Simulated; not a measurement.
**The perfect Pb wire of staggered 4-rings**

Wanted: the relaxed geometry and the bands of the Pb wire of staggered 4-rings.

Main program and level: unnamed code; DFT PBE, plane waves, PAW; relaxation of a wire's period, in the first sound run; inputs show where later runs differ.

**1. The structure**

The cell holds 8 atoms: 8 Pb. Its edges and angles: a = 11.729 Å, b = 11.729 Å, c = 5.833 Å, α = 90.0°, β = 90.0°, γ = 90.0°. Vacuum lies along a and b. The structure's axis is c.

**2. Relaxation of atoms and period**

Band widths follow the bond lengths, so the wire is relaxed first. The atoms and the third cell vector are free; the box across stays fixed as vacuum. A Fermi-Dirac smearing is set since the result may be a metal. The pressure printed is a third of the stress's trace over the whole box, vacuum included; only the stress along the axis is relaxed.

File input.yaml:

```yaml
crystal:
  lattice:
    - [11.729, 0.0, 0.0]
    - [0.0, 11.729, 0.0]
    - [0.0, 0.0, 5.8330652594]
  atoms:
    - { symbol: Pb, position: [0.289879785, 0.500017052, 0.0] }
    - { symbol: Pb, position: [0.500017052, 0.710154318, 0.0] }
    - { symbol: Pb, position: [0.500017052, 0.289879785, 0.0] }
    - { symbol: Pb, position: [0.710154318, 0.500017052, 0.0] }
    - { symbol: Pb, position: [0.351427566, 0.648606538, 0.5] }
    - { symbol: Pb, position: [0.351427566, 0.351427566, 0.5] }
    - { symbol: Pb, position: [0.648606538, 0.648606538, 0.5] }
    - { symbol: Pb, position: [0.648606538, 0.351427566, 0.5] }
kpoints:
  mp_grid: { grid: [1, 1, 14] }
scf:
  occupations: { method: fermi_dirac, width: 0.05 }
hamiltonian:
  xc: pbe
relax:
  cell: { fix: [a, b, alpha, beta, gamma] }
  max_steps: 60
```

The run is started by

```console
> dft run input.yaml --threads 8 --pin off --max-ram 16384MiB --backend cpu --events-out ev --progress --plain --runs-dir out
```

Numbers of over 12 decimals in the logs are rounded to 6 here.

The log of the run:

```text
Engine: dft, aarch64-unknown-linux-gnu
Pseudopotentials: kind: paw
Pseudopotential: Pb, paw, valence charge 14, recommended cutoff 420 eV (normal), Pb.paw
Functional definition: PBE
  parameter kappa = 0.804
  parameter beta = 0.066725
  exchange = pbe_x(kappa = kappa, mu = beta*pi^2/3)
  correlation = pbe_c(beta = beta)
Crystal: 8 atoms, lattice volume = 802.452 Å³
Basis set: ecut = 420 eV, 15699 PW (Γ), exchange–correlation on 160×160×80 points (8 copies of the dense FFT grid, shifted against one another)
Bands: 68, of which v1, the nominal top of the filled ones, is band 56 counted from 1 (55 counted from 0)
Symmetry: 16 space group operations
Space group: P4/mmm (ITA 123), of the structure as read, at distance tolerance 9.3e-5 Å
k-points: 8 of 14
Non-local potential: Pb, projectors of the file, l = 0: 2, l = 1: 2, l = 2: 2, l = 3: 2
PAW form: soft (Blöchl's): semilocal exchange-correlation on the pseudo side does not see the compensation charge
PAW one-centre angular grid: Pb, 590 points (default); XC on 64 Gauss nodes
Initial density: superposition of atomic densities (neutral atoms: chi_scale 0, normalization atom), corrected by the library's trained network
Initial wavefunctions: pseudopotential atomic-orbital guess
Functional: x = pbe(κ = 0.804, μ = 0.219515), c = pbe(β = 0.066725)
SCF iter   1: F=—  HF=-95247.912321 eV  |F-HF|=—  |Δ(HF+E_count)|=         —  Δρ=1.35e-3  dr2=3.88e-2  ethr=1.77e-3  ⟨swp⟩=6.9  Hψ=2191  notcnv=0
preconditioner: auto → LDOS  [metal: Δε(μ)=0.083 eV  Ē_g=15.109 eV  σ=0.050 eV  W_gap=0.35  n_scr=102 (ndim 8)  ℏωp=13.9 eV  f_vac=0.548  D(μ)=13.87/eV (n_scr^D=78)  β→1.0]
SCF iter   2: F=—  HF=-95247.909430 eV  |F-HF|=—  |Δ(HF+E_count)|=   2.89e-3  Δρ=5.34e-4  dr2=4.24e-3  ethr=3.46e-5  ⟨swp⟩=2.4  Hψ=917  notcnv=0  defer=16
SCF iter   3: F=—  HF=-95247.911834 eV  |F-HF|=—  |Δ(HF+E_count)|=   2.40e-3  Δρ=2.32e-4  dr2=1.25e-3  ethr=3.78e-6  ⟨swp⟩=2.6  Hψ=916  notcnv=0  defer=16
SCF iter   4: F=—  HF=-95247.911899 eV  |F-HF|=—  |Δ(HF+E_count)|=   6.49e-5  Δρ=1.48e-4  dr2=1.99e-4  ethr=1.11e-6  ⟨swp⟩=2.0  Hψ=981  notcnv=0  defer=16
SCF iter   5: F=—  HF=-95247.911867 eV  |F-HF|=—  |Δ(HF+E_count)|=   3.23e-5  Δρ=3.42e-5  dr2=2.55e-5  ethr=1.78e-7  ⟨swp⟩=2.0  Hψ=978  notcnv=0  defer=16
SCF iter   6: F=—  HF=-95247.911723 eV  |F-HF|=—  |Δ(HF+E_count)|=   1.43e-4  Δρ=1.75e-5  dr2=3.06e-6  ethr=2.28e-8  ⟨swp⟩=2.0  Hψ=971  notcnv=0  defer=16
SCF iter   7: F=—  HF=-95247.911723 eV  |F-HF|=—  |Δ(HF+E_count)|=   3.22e-7  Δρ=5.91e-6  dr2=3.90e-7  ethr=2.73e-9  ⟨swp⟩=2.0  Hψ=979  notcnv=0  defer=16
SCF iter   8: F=-95247.911723 eV  HF=-95247.911723 eV  |F-HF|=2.37e-8  |Δ(HF+E_count)|=   2.56e-7  Δρ=1.32e-6  dr2=1.74e-8  ethr=8.93e-11  ⟨swp⟩=5.2  Hψ=1840  notcnv=0
SCF 1 converged in 8 iterations: F = -95247.911723 eV  dr2 = 1.74e-8
  greatest PAW one-centre occupation: 0.979 electrons in one spin orbital (limit 2), on the Pb atom at site 3 (counted from 0), in its partial waves of l = 2
relax step   1: F+E_penalty+E_count = -95247.91172345 eV  Δ(F+E_penalty+E_count) = +0.000e0 eV  max|allowed force component| = 3.698e-1 eV/Å  Δτ_max = 0.0000 Å  P = -1.187 GPa  Ω = 802.452 Å³  fix = [a, b, alpha, beta, gamma]  reactions: a -0.723, b -0.723 GPa  (8 SCF iters, dr2 threshold 1.00e-7 eV, accepted)
Crystal: 8 atoms, lattice volume = 767.880 Å³
Basis set: ecut = 420 eV, 15043 PW (Γ), exchange–correlation on 160×160×80 points (8 copies of the dense FFT grid, shifted against one another)
Initial density: handed on by an earlier stage of this run
Initial wavefunctions: those handed on with the density
iter 1 solved again at ethr=1.24e-5 eV; its pass at ethr=3.10e-3 eV (dr2=1.39e-2 eV) is discarded
SCF iter   1: F=—  HF=-95248.362557 eV  |F-HF|=—  |Δ(HF+E_count)|=         —  Δρ=1.18e-3  dr2=1.38e-2  ethr=1.24e-5  ⟨swp⟩=2.4  Hψ=3061  notcnv=0
preconditioner: auto → LDOS  [metal: Δε(μ)=0.131 eV  Ē_g=15.347 eV  σ=0.050 eV  W_gap=0.47  n_scr=102 (ndim 8)  ℏωp=14.2 eV  f_vac=0.561  D(μ)=13.22/eV (n_scr^D=78)  β→1.0]
SCF iter   2: F=—  HF=-95248.361997 eV  |F-HF|=—  |Δ(HF+E_count)|=   5.60e-4  Δρ=5.37e-4  dr2=2.70e-3  ethr=1.23e-5  ⟨swp⟩=2.0  Hψ=1066  notcnv=0
SCF iter   3: F=—  HF=-95248.362286 eV  |F-HF|=—  |Δ(HF+E_count)|=   2.89e-4  Δρ=3.81e-4  dr2=2.87e-3  ethr=2.41e-6  ⟨swp⟩=2.0  Hψ=1054  notcnv=0
SCF iter   4: F=—  HF=-95248.361723 eV  |F-HF|=—  |Δ(HF+E_count)|=   5.63e-4  Δρ=6.83e-5  dr2=1.11e-4  ethr=2.41e-6  ⟨swp⟩=2.0  Hψ=999  notcnv=0
SCF iter   5: F=—  HF=-95248.361630 eV  |F-HF|=—  |Δ(HF+E_count)|=   9.33e-5  Δρ=2.43e-5  dr2=1.16e-5  ethr=9.92e-8  ⟨swp⟩=2.0  Hψ=615  notcnv=0
SCF iter   6: F=—  HF=-95248.361629 eV  |F-HF|=—  |Δ(HF+E_count)|=   8.56e-7  Δρ=1.16e-5  dr2=2.08e-6  ethr=1.04e-8  ⟨swp⟩=2.1  Hψ=997  notcnv=0
SCF iter   7: F=-95248.361629 eV  HF=-95248.361629 eV  |F-HF|=2.92e-8  |Δ(HF+E_count)|=   1.42e-7  Δρ=3.15e-6  dr2=1.21e-7  ethr=7.14e-10  ⟨swp⟩=5.0  Hψ=1829  notcnv=0
SCF 2 converged in 7 iterations: F = -95248.361629 eV  dr2 = 1.21e-7
  greatest PAW one-centre occupation: 0.978 electrons in one spin orbital (limit 2), on the Pb atom at site 6 (counted from 0), in its partial waves of l = 2
relax step   2: F+E_penalty+E_count = -95248.36162897 eV  Δ(F+E_penalty+E_count) = -4.499e-1 eV  max|allowed force component| = 4.985e-2 eV/Å  Δτ_max = 0.0885 Å  P = -0.215 GPa  Ω = 767.880 Å³  energy of the carried Pulay correction = +1.532e-3 eV  fix = [a, b, alpha, beta, gamma]  reactions: a +0.112, b +0.112 GPa  (7 SCF iters, dr2 threshold 8.00e-7 eV, accepted)
Crystal: 8 atoms, lattice volume = 735.954 Å³
Basis set: ecut = 420 eV, 14409 PW (Γ), exchange–correlation on 160×160×80 points (8 copies of the dense FFT grid, shifted against one another)
iter 1 solved again at ethr=1.06e-5 eV; its pass at ethr=3.10e-3 eV (dr2=1.19e-2 eV) is discarded
SCF iter   1: F=—  HF=-95248.496792 eV  |F-HF|=—  |Δ(HF+E_count)|=         —  Δρ=1.15e-3  dr2=1.34e-2  ethr=1.06e-5  ⟨swp⟩=3.1  Hψ=3244  notcnv=0
preconditioner: auto → LDOS  [insulator: Δε(μ)=0.296 eV  Ē_g=15.411 eV  σ=0.050 eV  W_gap=0.68  n_scr=102 (ndim 8)  ℏωp=14.5 eV  f_vac=0.554  D(μ)=9.09/eV (n_scr^D=38)  ε∞_Penn≈1.9  β→1.0]
SCF iter   2: F=—  HF=-95248.493889 eV  |F-HF|=—  |Δ(HF+E_count)|=   2.90e-3  Δρ=4.71e-4  dr2=1.94e-3  ethr=1.06e-5  ⟨swp⟩=2.0  Hψ=1081  notcnv=0
SCF iter   3: F=—  HF=-95248.494058 eV  |F-HF|=—  |Δ(HF+E_count)|=   1.69e-4  Δρ=2.62e-4  dr2=5.42e-4  ethr=1.73e-6  ⟨swp⟩=2.0  Hψ=1075  notcnv=0
SCF iter   4: F=—  HF=-95248.493860 eV  |F-HF|=—  |Δ(HF+E_count)|=   1.98e-4  Δρ=7.68e-5  dr2=6.01e-5  ethr=4.84e-7  ⟨swp⟩=2.0  Hψ=967  notcnv=0
SCF iter   5: F=—  HF=-95248.493852 eV  |F-HF|=—  |Δ(HF+E_count)|=   7.95e-6  Δρ=2.91e-5  dr2=8.51e-6  ethr=5.36e-8  ⟨swp⟩=2.0  Hψ=994  notcnv=0
SCF iter   6: F=-95248.493850 eV  HF=-95248.493850 eV  |F-HF|=1.08e-7  |Δ(HF+E_count)|=   1.99e-6  Δρ=4.63e-6  dr2=4.50e-7  ethr=7.14e-10  ⟨swp⟩=4.0  Hψ=2491  notcnv=0
SCF 3 converged in 6 iterations: F = -95248.493850 eV  dr2 = 4.50e-7
  greatest PAW one-centre occupation: 0.978 electrons in one spin orbital (limit 2), on the Pb atom at site 7 (counted from 0), in its partial waves of l = 2
relax step   3: F+E_penalty+E_count = -95248.49384959 eV  Δ(F+E_penalty+E_count) = -1.322e-1 eV  max|allowed force component| = 1.074e-1 eV/Å  Δτ_max = 0.0298 Å  P = +0.147 GPa  Ω = 735.954 Å³  energy of the carried Pulay correction = +3.053e-3 eV  fix = [a, b, alpha, beta, gamma]  reactions: a +0.265, b +0.265 GPa  (6 SCF iters, dr2 threshold 8.00e-7 eV, accepted)
[...]
relax step   4: F+E_penalty+E_count = -95248.51895435 eV  Δ(F+E_penalty+E_count) = -2.510e-2 eV  max|allowed force component| = 2.218e-2 eV/Å  Δτ_max = 0.0499 Å  P = +0.083 GPa  Ω = 722.106 Å³  energy of the carried Pulay correction = +3.747e-3 eV  fix = [a, b, alpha, beta, gamma]  reactions: a +0.090, b +0.090 GPa  (6 SCF iters, dr2 threshold 7.21e-7 eV, accepted)
[...]
relax step   5: F+E_penalty+E_count = -95248.51980137 eV  Δ(F+E_penalty+E_count) = -8.470e-4 eV  max|allowed force component| = 4.687e-3 eV/Å  Δτ_max = 0.0096 Å  P = +0.019 GPa  Ω = 722.986 Å³  energy of the carried Pulay correction = +3.702e-3 eV  fix = [a, b, alpha, beta, gamma]  reactions: a +0.034, b +0.034 GPa  (5 SCF iters, dr2 threshold 3.08e-8 eV, accepted)
Basis set: ecut = 420 eV, 14105 PW (Γ), exchange–correlation on 160×160×72 points (8 copies of the dense FFT grid, shifted against one another)
Initial wavefunctions: pseudopotential atomic-orbital guess (no wavefunctions were taken with the density)
iter 1 solved again at ethr=1.44e-7 eV; its pass at ethr=3.10e-3 eV (dr2=1.62e-4 eV) is discarded
SCF iter   1: F=—  HF=-95248.517477 eV  |F-HF|=—  |Δ(HF+E_count)|=         —  Δρ=7.51e-5  dr2=6.83e-6  ethr=1.44e-7  ⟨swp⟩=4.1  Hψ=4020  notcnv=0
preconditioner: auto → LDOS  [insulator: Δε(μ)=0.407 eV  Ē_g=15.410 eV  σ=0.050 eV  W_gap=0.54  n_scr=94 (ndim 8)  ℏωp=14.6 eV  f_vac=0.546  D(μ)=8.40/eV (n_scr^D=38)  ε∞_Penn≈1.9  β→1.0]
SCF iter   2: F=—  HF=-95248.517429 eV  |F-HF|=—  |Δ(HF+E_count)|=   4.78e-5  Δρ=1.54e-5  dr2=1.15e-6  ethr=6.10e-9  ⟨swp⟩=2.0  Hψ=994  notcnv=0
SCF iter   3: F=—  HF=-95248.517429 eV  |F-HF|=—  |Δ(HF+E_count)|=   4.71e-7  Δρ=4.21e-6  dr2=9.63e-8  ethr=1.03e-9  ⟨swp⟩=2.0  Hψ=994  notcnv=0
SCF iter   4: F=—  HF=-95248.517429 eV  |F-HF|=—  |Δ(HF+E_count)|=   3.09e-8  Δρ=6.34e-7  dr2=2.14e-9  ethr=8.60e-11  ⟨swp⟩=2.0  Hψ=996  notcnv=0
SCF iter   5: F=—  HF=-95248.517429 eV  |F-HF|=—  |Δ(HF+E_count)|=  4.37e-11  Δρ=1.14e-7  dr2=1.13e-10  ethr=1.91e-12  ⟨swp⟩=2.0  Hψ=996  notcnv=0
SCF iter   6: F=-95248.517429 eV  HF=-95248.517429 eV  |F-HF|=0.00e0  |Δ(HF+E_count)|=    0.00e0  Δρ=3.42e-8  dr2=2.29e-11  ethr=1.00e-12  ⟨swp⟩=5.1  Hψ=2086  notcnv=0
SCF 6 converged in 6 iterations: F = -95248.517429 eV  dr2 = 2.29e-11
relax step   6: F+E_penalty+E_count = -95248.51742877 eV  Δ(F+E_penalty+E_count) = +2.373e-3 eV  max|allowed force component| = 4.708e-3 eV/Å  Δτ_max = 0.0000 Å  P = +0.016 GPa  Ω = 722.986 Å³  fix = [a, b, alpha, beta, gamma]  reactions: a +0.032, b +0.032 GPa  stress off target by 1.58e-2 GPa on what of the cell is left free  SCF on the basis re-selected at this cell (its energy is not comparable with the rows above)  (6 SCF iters)
basis re-selected at this cell: Δ(F+E_penalty+E_count) = +2.373e-3 eV, ΔP = -0.003 GPa vs the last step (what re-selecting the basis moved, of the pressure what is left beyond the Pulay correction that the steps carried, after the strain that the cell walked since its last selection, with what the two solves' SCF thresholds leave and, on support functions, any second-order correction that the steps lacked; it is no measure of the basis error at this ecutwfc). The dense FFT grid was sized anew with the basis: this SCF ran on 80×80×36 points, the steps before it on 80×80×40, so part of this shift can come from that change (see relax.cell in the input reference). [rest of the remark cut]
SCF converged after 6 iterations
Free energy (F): -95248.517429 eV
Harris-Foulkes:  -95248.517429 eV  (|F-HF|=0.00e0)
Internal energy: -95248.448122 eV  (E = F + TS)
E sigma→0 (E₀):  -95248.482775 eV
Entropy (-TS):   -0.069307 eV (-8.663 meV/atom)
Fermi energy:    0.860827 eV
--- Per-component energies (eV) ---
  E_band       = -1378.667977
  E_kinetic    = 2308.286830
  E_local      = -26913.331825  (includes V_loc(G=0)·N_el)
  E_nonlocal   = 2796.230371
  E_hartree    = 12082.729809
  E_xc         = -1759.699447
  E_vxc        = -1051.084607  (∫ρ·V_xc dr)
  E_paw        = -83248.115691  (= ΣΔE_a)
  E_vpaw       = -2684.229250  (= ΣTr[D̂ρ^β])
  E_aug_tail   = 0.000387  (compensation charges beyond the density's cutoff)
  E_ewald      = -514.548555
  E_smearing   = -0.069307  (= −TS)
  E_closure    = 0.000000  (closes the sum)
  Σ components = -95248.517429   (vs F -95248.517429, Δ=0.00e0)
--- Forces (eV/Å), atoms counted from 1 ---
  atom   1  Pb     0.00470804     0.00000000     0.00000000
  atom   2  Pb    -0.00000000    -0.00470804     0.00000000
  atom   3  Pb    -0.00000000     0.00470804     0.00000000
  atom   4  Pb    -0.00470804     0.00000000     0.00000000
  atom   5  Pb    -0.00207923     0.00207923     0.00000000
  atom   6  Pb    -0.00207923    -0.00207923     0.00000000
  atom   7  Pb     0.00207923     0.00207923     0.00000000
  atom   8  Pb     0.00207923    -0.00207923     0.00000000
  max |Σ_I F_I| component: 1.30e-18 eV/Å
--- Stress (GPa, compression-positive) ---
        0.031705       0.000000       0.000000
        0.000000       0.031705       0.000000
        0.000000       0.000000      -0.015768
  P = ⅓ Tr σ = 0.0159 GPa (0.159 kbar)
--- Relaxed structure (5 steps of the walk, 5 accepted, 1 SCFs on fresh bases) ---
  F+E_penalty+E_count = -95248.51742877 eV   max|allowed force component| = 4.708e-3 eV/Å   (the final SCF, on the basis selected at the relaxed cell)
  cell:  # Å, volume = 722.9856 Å³
    - [11.729, 0.0, 0.0]
    - [0.0, 11.729, 0.0]
    - [0.0, 0.0, 5.255423]
  atoms:
    - { symbol: Pb, position: [0.291071, 0.500017051875, 0.0] }
    - { symbol: Pb, position: [0.500017051875, 0.708963, 0.0] }
    - { symbol: Pb, position: [0.500017051875, 0.291071, 0.0] }
    - { symbol: Pb, position: [0.708963, 0.500017051875, 0.0] }
    - { symbol: Pb, position: [0.351101, 0.648933, 0.5] }
    - { symbol: Pb, position: [0.351101, 0.351101, 0.5] }
    - { symbol: Pb, position: [0.648933, 0.648933, 0.5] }
    - { symbol: Pb, position: [0.648933, 0.351101, 0.5] }
```

The job ended after 19 s (8 threads of Arm Neoverse V2, shared host; peak memory 2.3 GiB; 2.3 min of CPU time).

Relaxation path:

```tsv
step	energy less that of the first step (eV)	largest force component (eV/Å)	pressure (GPa)	volume (Å³)
1	0.0000	0.3698	-1.19	802.45
2	-0.4499	0.0499	-0.22	767.88
3	-0.5821	0.1074	0.15	735.95
4	-0.6072	0.0222	0.08	722.11
5	-0.6081	0.0047	0.02	722.99
6*	-0.6057	0.0047	0.02	722.99
```

Relaxation steps marked * repeat the geometry before them on a plane-wave basis chosen anew for their cell, so energy and pressure can jump there.

Forces are held to the 16 operations that the run works with; a distortion that breaks them can't arise in this run.

```tsv
cell as run	before	after	change
c (Å)	5.833	5.255	-9.9 %
```

The atoms that moved most (Å, along periodic axes as changes of fractional coordinates times the final cell, across vacuum about the mean position):

```tsv
atom	dx	dy	dz	length
Pb1	0.014	0.000	0.000	0.014
Pb3	0.000	0.014	0.000	0.014
Pb2	0.000	-0.014	0.000	0.014
Pb4	-0.014	0.000	0.000	0.014
Pb6	-0.004	-0.004	0.000	0.005
Pb5	-0.004	0.004	0.000	0.005
Pb8	0.004	-0.004	0.000	0.005
Pb7	0.004	0.004	0.000	0.005
```

Numbers from this step:

```
energy at zero smearing    : -95248.4828 eV
cell length along the wire : 5.255 Å
```

The cell's length comes to 5.255 Å with spin left out.

(Part 1 of 3 ends here.)

[Logs are printed without paths, hosts, clocks, repeated set-up lines and the standing remarks that a program may print on its own settings, such as how far it seeks lower states.]

[Hosts, paths, dates, database ids (printed as entryN), source tags and the programs' standing remarks are cut or masked in the printed files.]
